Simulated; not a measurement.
# Angle-resolved view of PtSe2 on SnS2

Wanted: the spectral function of PtSe2 on SnS2 in each sheet's zone.

Method: DFT, PBEsol, plane-wave PAW, default files, scalar-relativistic, in the first sound run; inputs show where later runs differ.

## (1) The structure

The cell holds 6 atoms: 2 Se, 1 Pt, 2 S and 1 Sn. Cell: a = 3.700 Å, b = 3.700 Å, c = 22.603 Å, α = 90.0°, β = 90.0°, γ = 120.0°. It derives from PtSe2 and SnS2. How the cell was made: stack; lower: SnS2; upper: PtSe2; cells lower: 1; cells upper: 1; strain percent: 0.65. Regions: upper, 3 atoms (2 Se and 1 Pt); lower, 3 atoms (2 S and 1 Sn). Vacuum lies along c.

As a file:

```cif
data_structure
_symmetry_space_group_name_H-M 'P 1'
_symmetry_Int_Tables_number 1
_cell_length_a 3.6999
_cell_length_b 3.6999
_cell_length_c 22.6031
_cell_angle_alpha 90.000
_cell_angle_beta 90.000
_cell_angle_gamma 120.000
_cell_volume 267.97
loop_
_atom_site_label
_atom_site_type_symbol
_atom_site_fract_x
_atom_site_fract_y
_atom_site_fract_z
_atom_site_occupancy
Se1 Se 0.66667 0.33333 0.69031 1
Pt2 Pt 0.00000 0.00000 0.63432 1
Se3 Se 0.33333 0.66667 0.57833 1
S4 S 0.66667 0.33333 0.43897 1
Sn5 Sn 0.33333 0.66667 0.37434 1
S6 S 0.00000 0.00000 0.30969 1
```

## (2) Relaxation

Levels and vacuum steps follow bond lengths, so the atoms are relaxed first. A dipole correction cancels the field between unlike faces. A dispersion term is on, which sets the spacing of the sheets.

The input, input.yaml:

```yaml
crystal:
  lattice:
    - [3.69992344, 0.0, 0.0]
    - [-1.84996172, 3.2042276911, 0.0]
    - [0.0, 0.0, 22.6030643076]
  atoms:
    - { symbol: Se, position: [0.666666667, 0.333333334, 0.690307478] }
    - { symbol: Pt, position: [0.0, 0.0, 0.634319493] }
    - { symbol: Se, position: [0.333333333, 0.666666666, 0.578331509] }
    - { symbol: S, position: [0.666666667, 0.333333333, 0.438969874] }
    - { symbol: Sn, position: [0.333333333, 0.666666667, 0.374338898] }
    - { symbol: S, position: [0.0, 0.0, 0.309692522] }
kpoints:
  mp_grid: { grid: [12, 12, 1] }
scf:
  occupations: { method: fermi_dirac, width: 0.02 }
  n_extra_bands: 8
hamiltonian:
  xc: pbesol
  pseudopotentials: { kind: paw }
  dispersion: d3bj
output:
  forces: true
  write_potential: true
  volumetric_format: []
efield:
  axis: 3
  dipole_correction: true
relax:
  f_tol: 0.03
  max_steps: 45
```

Command:

```console
$ dft run input.yaml --threads 4 --pin off --max-ram 12288MiB --backend cpu --events-out ev --progress --plain --runs-dir out
```

Numbers of over 12 decimals in the logs are rounded to 6 here.

The log of the run:

```text
scf.n_extra_bands = 8 over 38 filled bands (N_el = 76.0): the run solves 46 bands
Engine: dft, aarch64-unknown-linux-gnu
Pseudopotentials: kind: paw
Pseudopotential: Se, paw, valence charge 16, recommended cutoff 420 eV (normal), Se.paw
Pseudopotential: Pt, paw, valence charge 18, recommended cutoff 420 eV (normal), Pt.paw
Pseudopotential: S, paw, valence charge 6, recommended cutoff 420 eV (normal), S.paw
Pseudopotential: Sn, paw, valence charge 14, recommended cutoff 420 eV (normal), Sn.paw
Functional definition: PBEsol
  exchange = pbesol_x
  correlation = pbesol_c
Crystal: 6 atoms, lattice volume = 267.968 Å³
Basis set: ecut = 420 eV, 5235 PW (Γ), exchange–correlation on 50×50×320 points (8 copies of the dense FFT grid, shifted against one another)
Bands: 46, of which v1, the nominal top of the filled ones, is band 38 counted from 1 (37 counted from 0)
Symmetry: 6 space group operations
Space group: P3m1 (ITA 156), of the structure as read, at distance tolerance 6.4e-5 Å
k-points: 19 of 144 (time reversal used)
Non-local potential: Se, projectors of the file, l = 0: 2, l = 1: 2, l = 2: 3, l = 3: 1
Non-local potential: Pt, projectors of the file, l = 0: 3, l = 1: 2, l = 2: 2, l = 3: 1
Non-local potential: S, projectors of the file, l = 0: 2, l = 1: 2, l = 2: 2
Non-local potential: Sn, projectors of the file, l = 0: 2, l = 1: 2, l = 2: 2, l = 3: 2
PAW form: soft (Blöchl's): semilocal exchange-correlation on the pseudo side does not see the compensation charge
PAW frozen core: Se, regenerated for the run's functional, and the local potential with it (the file was generated under x = pbe(κ = 0.804, μ = 0.219515), c = pbe(β = 0.066725))
PAW frozen core: Pt, regenerated for the run's functional, and the local potential with it (the file was generated under x = pbe(κ = 0.804, μ = 0.219515), c = pbe(β = 0.066725))
PAW frozen core: S, regenerated for the run's functional, and the local potential with it (the file was generated under x = pbe(κ = 0.804, μ = 0.219515), c = pbe(β = 0.066725))
PAW frozen core: Sn, regenerated for the run's functional, and the local potential with it (the file was generated under x = pbe(κ = 0.804, μ = 0.219515), c = pbe(β = 0.066725))
PAW one-centre angular grid: Se, 590 points (default); XC on 64 Gauss nodes
PAW one-centre angular grid: Pt, 590 points (default); XC on 64 Gauss nodes
PAW one-centre angular grid: S, 110 points (default); XC on 64 Gauss nodes
PAW one-centre angular grid: Sn, 590 points (default); XC on 64 Gauss nodes
Initial density: superposition of atomic densities (neutral atoms: chi_scale 0, normalization atom), corrected by the library's trained network
Initial wavefunctions: pseudopotential atomic-orbital guess
Functional: x = pbesol(κ = 0.804, μ = 0.123457), c = pbesol(β = 0.046)
SCF iter   1: F=—  HF=-30955.758903 eV  |F-HF|=—  |Δ(HF+E_count)|=         —  Δρ=3.41e-3  dr2=1.19e-1  ethr=1.77e-3  p=0.046 e·Å  D=3.09e-2 V/Å  ΔV_dip=-0.70 eV  dr2_dipole=3.63e-2  V_vac-E_F(+/−)=5.05/5.75 eV  ⟨swp⟩=10.3  Hψ=4040  notcnv=0  defer=2
efield: sawtooth ramp at fractional position 0.9500 (placed from the atoms, in the widest stretch of the axis that holds none; the zero of the levels goes with the place), width 0.1000; the density the first Hamiltonian is built on has a dipole p = 0.046 e·Å; the dipole correction subtracts the counter field D = 3.09e-2 V/Å, which shifts the + side's vacuum level by -0.70 eV against the − side's; the planar-averaged density in the ramp window peaks in size at 4.0e-5 e/Å³
preconditioner: auto → Resta (q_TF=auto, 2.211 Å⁻¹)  ε∞=2.5  [insulator: Δε(μ)=1.004 eV  Ē_g=12.705 eV  σ=0.020 eV  W_gap=1.00  n_scr=56 (ndim 8)  ℏωp=15.7 eV  f_vac=0.493  D(μ)=0.00/eV (n_scr^D=0)  ε∞_Penn≈2.5  vacuum switching on, ρ_ref=1.2e-2 e/Å³]
SCF iter   2: F=—  HF=-30955.737028 eV  |F-HF|=—  |Δ(HF+E_count)|=   2.19e-2  Δρ=2.78e-3  dr2=1.21e-1  ethr=1.56e-4  p=-0.021 e·Å  D=-1.40e-2 V/Å  ΔV_dip=0.32 eV  dr2_dipole=3.20e-2  V_vac-E_F(+/−)=5.69/5.37 eV  ⟨swp⟩=3.0  Hψ=1447  notcnv=0  defer=64
SCF iter   3: F=—  HF=-30955.727346 eV  |F-HF|=—  |Δ(HF+E_count)|=   9.68e-3  Δρ=1.43e-3  dr2=3.91e-2  ethr=1.56e-4  p=0.018 e·Å  D=1.20e-2 V/Å  ΔV_dip=-0.27 eV  dr2_dipole=1.38e-2  V_vac-E_F(+/−)=5.30/5.57 eV  ⟨swp⟩=2.6  Hψ=1156  notcnv=0  defer=65
SCF iter   4: F=—  HF=-30955.722906 eV  |F-HF|=—  |Δ(HF+E_count)|=   4.44e-3  Δρ=6.69e-4  dr2=6.07e-3  ethr=5.14e-5  p=0.007 e·Å  D=4.88e-3 V/Å  ΔV_dip=-0.11 eV  dr2_dipole=3.04e-3  V_vac-E_F(+/−)=5.42/5.53 eV  ⟨swp⟩=2.2  Hψ=1050  notcnv=0  defer=66
SCF iter   5: F=—  HF=-30955.722127 eV  |F-HF|=—  |Δ(HF+E_count)|=   7.79e-4  Δρ=3.33e-4  dr2=1.51e-3  ethr=7.99e-6  p=-0.003 e·Å  D=-1.98e-3 V/Å  ΔV_dip=0.04 eV  dr2_dipole=2.07e-8  V_vac-E_F(+/−)=5.50/5.46 eV  ⟨swp⟩=2.1  Hψ=1117  notcnv=0  defer=66
SCF iter   6: F=—  HF=-30955.722004 eV  |F-HF|=—  |Δ(HF+E_count)|=   1.23e-4  Δρ=9.72e-5  dr2=2.47e-5  ethr=1.99e-6  p=-0.003 e·Å  D=-2.08e-3 V/Å  ΔV_dip=0.05 eV  dr2_dipole=5.01e-8  V_vac-E_F(+/−)=5.52/5.47 eV  ⟨swp⟩=2.0  Hψ=1042  notcnv=0  defer=64
SCF iter   7: F=-30955.722017 eV  HF=-30955.722016 eV  |F-HF|=1.16e-6  |Δ(HF+E_count)|=   1.20e-5  Δρ=3.05e-5  dr2=2.02e-6  ethr=2.96e-8  p=-0.003 e·Å  D=-1.97e-3 V/Å  ΔV_dip=0.04 eV  dr2_dipole=4.96e-8  V_vac-E_F(+/−)=5.52/5.47 eV  ⟨swp⟩=12.8  Hψ=8294  notcnv=0
SCF 1 converged in 7 iterations: F = -30955.722017 eV  dr2 = 2.02e-6
  greatest PAW one-centre occupation: 1.000 electrons in one spin orbital (limit 2), on the Pt atom at site 1 (counted from 0), in its partial waves of l = 0
relax step   1: F+E_penalty+E_count = -30955.72201694 eV  Δ(F+E_penalty+E_count) = +0.000e0 eV  max|allowed force component| = 3.913e-1 eV/Å  Δτ_max = 0.0000 Å  (7 SCF iters, dr2 threshold 2.25e-5 eV, accepted)
Initial density: handed on by an earlier stage of this run
Initial wavefunctions: those handed on with the density
iter 1 solved again at ethr=2.13e-4 eV; its pass at ethr=3.10e-3 eV (dr2=1.62e-1 eV) is discarded
SCF iter   1: F=—  HF=-30955.804598 eV  |F-HF|=—  |Δ(HF+E_count)|=         —  Δρ=1.47e-2  dr2=1.63e-1  ethr=2.13e-4  p=-0.003 e·Å  D=-1.96e-3 V/Å  ΔV_dip=0.04 eV  dr2_dipole=2.18e-3  V_vac-E_F(+/−)=5.50/5.46 eV  ⟨swp⟩=2.0  Hψ=3673  notcnv=0  defer=47
[...]
SCF iter   3: F=—  HF=-30955.822284 eV  |F-HF|=—  |Δ(HF+E_count)|=   9.19e-3  Δρ=2.78e-3  dr2=8.09e-2  ethr=1.08e-4  p=0.010 e·Å  D=6.50e-3 V/Å  ΔV_dip=-0.15 eV  dr2_dipole=9.66e-3  V_vac-E_F(+/−)=5.27/5.42 eV  ⟨swp⟩=3.0  Hψ=1694  notcnv=0  defer=56
SCF iter   4: F=—  HF=-30955.811882 eV  |F-HF|=—  |Δ(HF+E_count)|=   1.04e-2  Δρ=1.17e-3  dr2=6.20e-3  ethr=1.06e-4  p=-0.002 e·Å  D=-1.18e-3 V/Å  ΔV_dip=0.03 eV  dr2_dipole=3.08e-4  V_vac-E_F(+/−)=5.45/5.42 eV  ⟨swp⟩=2.0  Hψ=1049  notcnv=0  defer=56
SCF iter   5: F=—  HF=-30955.810135 eV  |F-HF|=—  |Δ(HF+E_count)|=   1.75e-3  Δρ=3.17e-4  dr2=4.85e-4  ethr=8.16e-6  p=-0.003 e·Å  D=-1.96e-3 V/Å  ΔV_dip=0.04 eV  dr2_dipole=3.28e-5  V_vac-E_F(+/−)=5.44/5.40 eV  ⟨swp⟩=2.0  Hψ=1267  notcnv=0  defer=56
SCF iter   6: F=—  HF=-30955.809991 eV  |F-HF|=—  |Δ(HF+E_count)|=   1.44e-4  Δρ=7.10e-5  dr2=2.09e-5  ethr=6.39e-7  p=-0.004 e·Å  D=-2.44e-3 V/Å  ΔV_dip=0.06 eV  dr2_dipole=1.11e-9  V_vac-E_F(+/−)=5.45/5.40 eV  ⟨swp⟩=2.1  Hψ=1490  notcnv=0  defer=56
SCF iter   7: F=-30955.809983 eV  HF=-30955.809984 eV  |F-HF|=5.52e-7  |Δ(HF+E_count)|=   6.90e-6  Δρ=1.57e-5  dr2=1.01e-6  ethr=9.27e-9  p=-0.004 e·Å  D=-2.40e-3 V/Å  ΔV_dip=0.05 eV  dr2_dipole=6.99e-10  V_vac-E_F(+/−)=5.45/5.40 eV  ⟨swp⟩=12.2  Hψ=8277  notcnv=0
SCF 3 converged in 7 iterations: F = -30955.809983 eV  dr2 = 1.01e-6
relax step   3: F+E_penalty+E_count = -30955.80998311 eV  Δ(F+E_penalty+E_count) = -3.830e-2 eV  max|allowed force component| = 1.627e-1 eV/Å  Δτ_max = 0.1939 Å  (7 SCF iters, dr2 threshold 7.04e-6 eV, accepted)
[...]
relax step   4: F+E_penalty+E_count = -30955.81173720 eV  Δ(F+E_penalty+E_count) = -1.754e-3 eV  max|allowed force component| = 5.787e-2 eV/Å  Δτ_max = 0.0242 Å  (5 SCF iters, dr2 threshold 6.22e-6 eV, accepted)
SCF iter   1: F=—  HF=-30955.811832 eV  |F-HF|=—  |Δ(HF+E_count)|=         —  Δρ=1.30e-4  dr2=5.34e-5  ethr=7.16e-7  p=-0.004 e·Å  D=-2.72e-3 V/Å  ΔV_dip=0.06 eV  dr2_dipole=7.89e-6  V_vac-E_F(+/−)=5.43/5.37 eV  ⟨swp⟩=2.7  Hψ=1656  notcnv=0  defer=56
efield: sawtooth ramp at fractional position 0.9500 (handed on by an earlier solve), width 0.1000; the density the first Hamiltonian is built on has a dipole p = -0.004 e·Å; the dipole correction subtracts the counter field D = -2.72e-3 V/Å, which shifts the + side's vacuum level by +0.06 eV against the − side's; the planar-averaged density in the ramp window peaks in size at 5.9e-6 e/Å³
preconditioner: auto → LDOS  [metal: Δε(μ)=0.048 eV  Ē_g=12.701 eV  σ=0.020 eV  W_gap=0.49  n_scr=56 (ndim 8)  ℏωp=15.7 eV  f_vac=0.517  D(μ)=1.19/eV (n_scr^D=6)  β→1.0]
SCF iter   2: F=—  HF=-30955.811872 eV  |F-HF|=—  |Δ(HF+E_count)|=   3.97e-5  Δρ=5.50e-5  dr2=3.40e-5  ethr=7.03e-8  p=-0.004 e·Å  D=-2.59e-3 V/Å  ΔV_dip=0.06 eV  dr2_dipole=2.32e-6  V_vac-E_F(+/−)=5.43/5.37 eV  ⟨swp⟩=2.0  Hψ=1357  notcnv=0  defer=56
SCF iter   3: F=—  HF=-30955.811870 eV  |F-HF|=—  |Δ(HF+E_count)|=   1.25e-6  Δρ=3.84e-5  dr2=2.27e-5  ethr=4.48e-8  p=-0.004 e·Å  D=-2.40e-3 V/Å  ΔV_dip=0.05 eV  dr2_dipole=1.72e-6  V_vac-E_F(+/−)=5.42/5.37 eV  ⟨swp⟩=2.0  Hψ=1103  notcnv=0  defer=56
SCF iter   4: F=—  HF=-30955.811868 eV  |F-HF|=—  |Δ(HF+E_count)|=   2.39e-6  Δρ=1.37e-5  dr2=2.75e-6  ethr=2.99e-8  p=-0.004 e·Å  D=-2.51e-3 V/Å  ΔV_dip=0.06 eV  dr2_dipole=4.41e-8  V_vac-E_F(+/−)=5.43/5.37 eV  ⟨swp⟩=2.0  Hψ=877  notcnv=0  defer=56
SCF iter   5: F=—  HF=-30955.811868 eV  |F-HF|=—  |Δ(HF+E_count)|=   3.02e-7  Δρ=3.66e-6  dr2=1.64e-7  ethr=3.61e-9  p=-0.004 e·Å  D=-2.51e-3 V/Å  ΔV_dip=0.06 eV  dr2_dipole=5.90e-10  V_vac-E_F(+/−)=5.43/5.37 eV  ⟨swp⟩=2.0  Hψ=1067  notcnv=0  defer=56
SCF iter   6: F=-30955.811868 eV  HF=-30955.811868 eV  |F-HF|=4.61e-9  |Δ(HF+E_count)|=   2.31e-8  Δρ=6.73e-7  dr2=7.10e-9  ethr=1.32e-10  p=-0.004 e·Å  D=-2.52e-3 V/Å  ΔV_dip=0.06 eV  dr2_dipole=1.36e-11  V_vac-E_F(+/−)=5.43/5.37 eV  ⟨swp⟩=10.3  Hψ=5894  notcnv=0
SCF 5 converged in 6 iterations: F = -30955.811868 eV  dr2 = 7.10e-9
relax step   5: F+E_penalty+E_count = -30955.81186775 eV  Δ(F+E_penalty+E_count) = -1.306e-4 eV  max|allowed force component| = 1.733e-2 eV/Å  Δτ_max = 0.0036 Å  (6 SCF iters, accepted)
NSCF: frozen V_eff on 19 k-points
the band table was solved once a step of the walk had ended and its energy, with any forces and stress, was formed, with the checks that follow a solve (4610 applications of the Hamiltonian). They found nothing against the state; the energy, forces and stress were not computed again (output.eigenvalues in the input reference)
WARN: The output density's exchange-correlation potential varies sharply where the density is thin. Do not read a vacuum level from v_tot or v_xc, or from such a field of the output density. On a cell that repeats whose density bears no net charge and no dipole along the vacuum's axis use v_es (v_loc + v_h of the components); under efield.dipole_correction with no amplitude use v_es + v_field, which holds any externa [...]
SCF converged after 6 iterations
Free energy (F): -30955.811868 eV
Harris-Foulkes:  -30955.811868 eV  (|F-HF|=4.61e-9)
Internal energy: -30955.810311 eV  (E = F + TS)
E sigma→0 (E₀):  -30955.811090 eV
Entropy (-TS):   -0.001556 eV (-0.259 meV/atom)
Fermi energy:    1.979148 eV
Dipole field:    D = -0.002513 V/Å  (p = -0.003722 e·Å, saw-weighted, corrected)
Work function:   Φ+ = 5.4272 eV   Φ− = 5.3704 eV
Levels:          The Fermi level and band energies are counted from a zero that moves with the ramp; work functions are not
--- Per-component energies (eV) ---
  E_band       = -1755.801548
  E_kinetic    = 1275.791755
  E_local      = -67195.123348  (includes V_loc(G=0)·N_el)
  E_nonlocal   = -952.386727
  E_hartree    = 33057.919172
  E_xc         = -1036.786897
  E_vxc        = -768.502481  (∫ρ·V_xc dr)
  E_paw        = -18292.447906  (= ΣΔE_a)
  E_vpaw       = -231.607479  (= ΣTr[D̂ρ^β])
  E_aug_tail   = -0.000982  (compensation charges beyond the density's cutoff)
  E_efield     = 0.000005  (sawtooth field / dipole correction)
  E_vefield    = 0.176149  (∫n·V_field dr)
  E_ewald      = 22186.195186
  E_disp       = -1.683189  (pairwise vdW)
  E_core_change = 2.712620  (= ΣΔE_core)
  E_smearing   = -0.001556  (= −TS)
  E_closure    = 0.000000  (closes the sum)
  Σ components = -30955.811868   (vs F -30955.811868, Δ=0.00e0)
--- Forces (eV/Å), atoms counted from 1 ---
  atom   1  Se    -0.00000000    -0.00000000     0.01259848
  atom   2  Pt     0.00000000     0.00000000    -0.01732954
  atom   3  Se    -0.00000000     0.00000000     0.00469385
  atom   4  S      0.00000000    -0.00000000     0.00052176
  atom   5  Sn     0.00000000     0.00000000     0.00313071
  atom   6  S      0.00000000     0.00000000    -0.00361714
  max |Σ_I F_I| component: 1.88e-6 eV/Å
--- Band table (eV; the first three rows and the last of 19) ---
  k-point 0: bands = [... 34 lower, 0.4759, 1.3535, 1.5827, 1.5827, 3.1794, 4.0826, 4.6852, 4.6852, ... 4 higher]
  k-point 1: bands = [... 34 lower, 0.3550, 1.4003, 1.5899, 1.7427, 3.3392, 4.1872, 4.4825, 4.5623, ... 4 higher]
  k-point 2: bands = [... 34 lower, 0.3813, 1.4028, 1.5225, 1.9188, 3.1218, 3.6177, 4.3430, 5.0866, ... 4 higher]
  k-point 18: bands = [... 34 lower, -0.3004, 0.0316, 0.5820, 0.6919, 3.0057, 3.6832, 3.7784, 6.4465, ... 4 higher]
--- Relaxed structure (5 steps of the walk, 5 accepted, 0 SCFs on fresh bases) ---
  F+E_penalty+E_count = -30955.81186775 eV   max|allowed force component| = 1.733e-2 eV/Å
  atoms:
    - { symbol: Se, position: [0.666667, 0.333333, 0.677046] }
    - { symbol: Pt, position: [0, 0, 0.619480] }
    - { symbol: Se, position: [0.333333, 0.666667, 0.563249] }
    - { symbol: S, position: [0.666667, 0.333333, 0.453067] }
    - { symbol: Sn, position: [0.333333, 0.666667, 0.388507] }
    - { symbol: S, position: [0, 0, 0.324611] }
```

Run time: 24 s. Hardware: 4 threads of Arm Neoverse V2, shared host; peak memory 0.53 GiB.

The steps of the relaxation:

```csv
step,energy less that of the first step (eV),largest force component (eV/Å)
1,0.0000,0.3913
2,-0.0497,0.3357
3,-0.0880,0.1627
4,-0.0897,0.0579
5,-0.0899,0.0173
```

Forces are held to the 6 operations that the run works with; a distortion that breaks them can't arise in this run.

The atoms that moved most (Å):

```csv
atom,dx,dy,dz,length
Se3,0.000,0.000,-0.341,0.341
S6,0.000,0.000,0.337,0.337
Pt2,0.000,0.000,-0.335,0.335
Sn5,0.000,0.000,0.320,0.320
S4,0.000,0.000,0.319,0.319
Se1,0.000,0.000,-0.300,0.300
```

The relaxed structure:

```xyz
6
Lattice="3.6999 0.0000 0.0000 -1.8500 3.2042 0.0000 0.0000 0.0000 22.6031" Properties=species:S:1:pos:R:3
Se    1.8500    1.0681   15.3033
Pt    0.0000    0.0000   14.0021
Se    0.0000    2.1362   12.7312
S     1.8500    1.0681   10.2407
Sn    0.0000    2.1362    8.7814
S     0.0000    0.0000    7.3372
```

This step gave:

- free energy: -30955.8119 eV
- energy at zero smearing: -30955.8111 eV
- smearing term TS: 0.001556 eV
- Fermi energy: 1.979 eV
- symmetry operations: 6
- work function, upper face: 5.427 eV
- work function, lower face: 5.370 eV

The relaxation ends 15 meV an atom lower, with a largest force component of 0.017 eV/Å.

(Part 1 of 5 ends here.)

[Logs are printed without paths, hosts, clocks, repeated set-up lines and the standing remarks that a program may print on its own settings, such as how far it seeks lower states.]

[Hosts, paths, dates, database ids (printed as entryN), source tags and the programs' standing remarks are cut or masked in the printed files.]

[Maps of the electrostatic potential energy from the program leave out the sawtooth potential of an applied field or a dipole correction, so their vacuum need not be flat; work functions include it.]
